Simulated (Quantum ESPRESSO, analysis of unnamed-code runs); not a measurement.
Entries from a set of simulations; values are calculated unless marked as measured. Some values are withheld and marked by numbers in brackets.

## C (Fd-3m):NVH (0), modes by finite differences (Quantum ESPRESSO)

The cell holds 64 atoms: 62 C, 1 N and 1 H. Its edges and angles: a = 7.142 Å, b = 7.142 Å, c = 7.142 Å, α = 90.0°, β = 90.0°, γ = 90.0°. It derives from C. Nearest the centre at fractional (0.500, 0.500, 0.500): H64 at 0.61 Å, C60 at 1.67 Å, C23 at 1.67 Å, C38 at 1.68 Å, N16 at 1.70 Å, C57 at 2.46 Å, C34 at 2.47 Å, C58 at 2.51 Å.

- method: Quantum ESPRESSO plane-wave DFT, PBE, GBRV 1.5 PBE potentials; relaxation of all atoms of a defect supercell at fixed charge in a uniform background (and 2 further levels or steps)
- program: Quantum ESPRESSO 7.5 and analysis of the unnamed code runs 0.2.0
- settings of one run: cutoff 612.256 eV, 135 bands, valence N: 5.0, C: 4.0, H: 1.0 e, potential kinds N: us, C: us, H: us
- cost: 31 runs, 6.7 min in all on 4 MPI ranks of Arm Neoverse V1, shared host (the runs of this entry)
- notes: Limits: harmonic modes at zero temperature, one cell at the zone centre, and PBE’s own bond lengths, which move frequencies by a few per cent; hydrogen in a bridge or a short hydrogen bond is strongly anharmonic, and modes on the outer displaced atoms depend on the cut.
- atoms displaced: 5
- highest modes: [2]
- highest mode lies on: [1]

**Question.** What are the withheld values?

[1] highest mode lies on (HC62N (NVH)): H64, share 0.93. The highest mode lies at 3307 cm⁻¹, with a share of 0.93 on H64.
[2] highest modes (HC62N (NVH)): 3307, 1382, 1283, 1088 cm⁻¹. The highest mode lies at 3307 cm⁻¹, with a share of 0.93 on H64.

[Hosts, paths, dates, database ids (printed as entryN), source tags and the programs' standing remarks are cut or masked in the printed files.]
